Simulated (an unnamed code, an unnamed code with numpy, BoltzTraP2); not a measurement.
# CuAgI2 (invented, CuAu-ordered zincblende type): band edges, effective masses and transport, part 3 of 3

Wanted: the gap, valleys, effective masses and constant-relaxation-time transport of CuAgI2 (invented, CuAu-ordered zincblende type).

unnamed code; DFT PBE, scalar-relativistic, plane waves, PAW.

So far, gap on the ground-state mesh (eV): step 2 (a first look on a coarse mesh) 0.931; step 3 (rough relaxation) 1.01; step 6 (bands over the whole zone) 1.01; step 7 (curvature at the band edges) 1.01. Also hole density-of-states mass at 300 K (m_e): step 8 (Boltzmann transport at constant relaxation time) 2.08.

## Step 9: The same bands in BoltzTraP2

A public code on the same bands checks the own sums.

This step: DFT PBE, scalar-relativistic, plane waves, PAW; rigid bands, constant relaxation time (BoltzTraP2 26.3.1).

The run is started by

```bash
$ btp2 -vv -n 2 interpolate -m 10 -e -0.1 -E 0.1 boltztrap.boltztrap
$ btp2 -vv -n 2 integrate interpolation.bt2 200:900:200
```

Wall time 4.4 s (2 threads of Arm Neoverse V2, shared host); peak memory 0.81 GiB.

Resolved: 1.6 or more steps of the interpolation mesh to the thermal or Fermi wavevector, and some 400 points in the thermal shell; interpolated between the rows of .condtens and .halltens to the stated doping; y agrees with x. Transport, by row, the first 40 of 48 rows:

```csv
T (K),"doping (cm^-3, + holes)",mu - E_VBM (eV),S x (uV/K),S z (uV/K),sigma/tau x (1/(Ω m s)),sigma/tau z (1/(Ω m s)),kappa_e/tau x (W/(m K s)),kappa_e/tau z (W/(m K s)),"R_H xyz, B along z (cm³/C)",resolved by the mesh
200,-1.00e21,2.107,-21.1,-26.5,4.99e19,5.37e19,2.48e14,2.64e14,-0.0055,yes
200,-3.00e20,1.662,-8.7,6.7,2.25e19,2.66e19,1.20e14,1.22e14,-0.0208,no
200,-1.00e20,1.384,-3.3,2.4,1.06e19,1.03e19,4.95e13,5.05e13,-0.0617,no
200,-3.00e19,1.204,-45.3,-50.9,4.38e18,4.37e18,1.68e13,1.72e13,-0.191,no
200,-1.00e19,1.109,-78.9,-80.4,1.69e18,1.68e18,5.50e12,5.42e12,-0.56,no
200,-1.00e18,1.019,-207.7,-196.1,1.73e17,1.90e17,5.97e11,6.11e11,-6.08,no
200,1.00e18,0.0624,541.1,533.2,2.65e16,2.53e16,1.13e11,1.11e11,4.24,yes
200,1.00e19,0.0214,345.9,338.7,2.65e17,2.50e17,1.13e12,1.11e12,0.418,yes
200,3.00e19,-5.00e-4,257.7,252.5,7.92e17,7.38e17,3.40e12,3.32e12,0.136,yes
200,1.00e20,-0.0301,171.5,171.3,2.61e18,2.38e18,1.13e13,1.07e13,0.0399,no
200,3.00e20,-0.0692,105.5,109.9,7.75e18,7.10e18,3.38e13,3.16e13,0.0142,yes
200,1.00e21,-0.1446,55.2,52.9,2.48e19,2.36e19,1.17e14,1.08e14,0.00496,yes
400,-1.00e21,2.102,-15.4,-18.5,5.04e19,5.38e19,5.08e14,5.37e14,-0.00514,yes
400,-3.00e20,1.66,-21.9,-18.3,2.35e19,2.55e19,2.35e14,2.35e14,-0.0203,yes
400,-1.00e20,1.382,-34.7,-34.4,1.04e19,1.04e19,1.02e14,1.04e14,-0.063,no
400,-3.00e19,1.196,-75.6,-76.2,3.96e18,3.99e18,3.45e13,3.43e13,-0.207,no
400,-1.00e19,1.096,-127.1,-127.8,1.47e18,1.46e18,1.19e13,1.20e13,-0.623,no
400,-1.00e18,0.9814,-299.7,-294.1,1.56e17,1.60e17,1.17e12,1.23e12,-6.31,no
400,1.00e18,0.1665,649.5,648.8,2.57e16,2.39e16,2.04e11,1.89e11,4.35,yes
400,1.00e19,0.0864,451.9,451.3,2.57e17,2.39e17,2.05e12,1.88e12,0.435,yes
400,3.00e19,0.0469,358.9,358.6,7.71e17,7.14e17,6.15e12,5.63e12,0.145,yes
400,1.00e20,-1.00e-4,260.5,260.7,2.56e18,2.37e18,2.05e13,1.86e13,0.044,yes
400,3.00e20,-0.0523,177.7,177.7,7.59e18,7.05e18,6.20e13,5.50e13,0.0152,yes
400,1.00e21,-0.1366,102.6,97.4,2.46e19,2.28e19,2.12e14,1.85e14,0.00481,yes
600,-1.00e21,2.093,-24.4,-24,5.05e19,5.38e19,7.94e14,8.36e14,-0.00513,yes
600,-3.00e20,1.655,-32.6,-33.6,2.36e19,2.49e19,3.40e14,3.52e14,-0.0203,yes
600,-1.00e20,1.375,-56.1,-57.4,1.04e19,1.04e19,1.45e14,1.48e14,-0.0628,yes
600,-3.00e19,1.184,-105.9,-105.8,3.82e18,3.84e18,4.81e13,4.82e13,-0.209,no
600,-1.00e19,1.076,-172.9,-173.1,1.39e18,1.39e18,1.65e13,1.66e13,-0.631,no
600,-1.00e18,0.9294,-355.4,-353.2,1.47e17,1.48e17,1.63e12,1.68e12,-6.33,yes
600,1.00e18,0.2868,708.7,704.6,2.50e16,2.30e16,2.86e11,2.41e11,4.52,yes
600,1.00e19,0.1672,510.8,506.6,2.50e17,2.30e17,2.85e12,2.39e12,0.452,yes
600,3.00e19,0.1092,416.8,412.6,7.49e17,6.88e17,8.56e12,7.17e12,0.151,yes
600,1.00e20,0.0429,315.6,311.2,2.49e18,2.28e18,2.85e13,2.38e13,0.0455,yes
600,3.00e20,-0.0249,227.3,221.9,7.40e18,6.78e18,8.59e13,7.07e13,0.0154,yes
600,1.00e21,-0.1221,140.8,131.6,2.39e19,2.16e19,2.88e14,2.31e14,0.00469,yes
800,-1.00e21,2.08,-36.3,-34.5,5.06e19,5.37e19,1.11e15,1.16e15,-0.00517,yes
800,-3.00e20,1.647,-43.7,-46,2.34e19,2.45e19,4.42e14,4.60e14,-0.0203,yes
800,-1.00e20,1.365,-74.9,-76.9,1.02e19,1.03e19,1.83e14,1.88e14,-0.063,yes
800,-3.00e19,1.167,-134,-134.4,3.67e18,3.69e18,5.97e13,6.05e13,-0.211,no
```

Where its mesh resolves the carriers it lies within 1 µV/K of the own sums, in the mean over directions.

## Step 10: What came out

```yaml
gap: 1.010 eV, direct
valence_band_maximum: Γ
conduction_band_minimum: Γ
electron_masses_m: 0.155, 0.155, 0.157
hole_masses_along_100_from_the_top_branch_down_m: 3.52, 0.181, 1.05
hole_masses_along_001_from_the_top_branch_down_m: 0.909, 0.909, 0.226
seebeck_coefficient_at_300_k_p_type_1e19_cm_minus3_x_y_z: 408, 408, 409 µV/K
```

In words: CuAgI2 (invented, CuAu-ordered zincblende type) has a direct gap of 1.01 eV at this level, from Γ to Γ, with conductivity masses of 0.15 mₑ (from the curvature) for electrons and 1.1 mₑ (thermal average) for holes. The conduction valley is nearly isotropic. The valence top is 2-fold degenerate, so holes have several branches whose masses depend on direction. At 1e20 cm⁻³ and 300 K the power factor over τ is larger for holes, by a factor of 14; equal relaxation times are assumed, which favours heavy bands. At low doping and high temperature, carriers excited across this gap cut the Seebeck coefficient and raise the Lorenz number. BoltzTraP2 and the finer own interpolation differ by 0 µV/K in the median over 9 shared points, 1 at most. In a two-band k·p picture mₑ/m* = 1 + E_P/E_g, which gives a Kane energy of 6 eV: the mass scales with the gap, so a level that opens the gap makes the electrons heavier. Between 1e17 and 1e18 cm⁻³ the Seebeck coefficient of holes falls by 198 µV/K, the (k/e) ln 10 = 198 µV/K a decade of a non-degenerate gas. Semilocal functionals usually give gaps that are too small, and light masses that are too light along with them. Spin–orbit coupling is left out, which can shift and split bands of the heavier elements. The structure was built on a prototype and is not known to exist; its stability against other structures was not tested.

[Launcher and loader lines and one remark on files are left out of these logs.]

[Logs are printed without paths, hosts, clocks, repeated set-up lines and the standing remarks that a program may print on its own settings, such as how far it seeks lower states.]

[Hosts, paths, dates, database ids (printed as entryN), source tags and the programs' standing remarks are cut or masked in the printed files.]
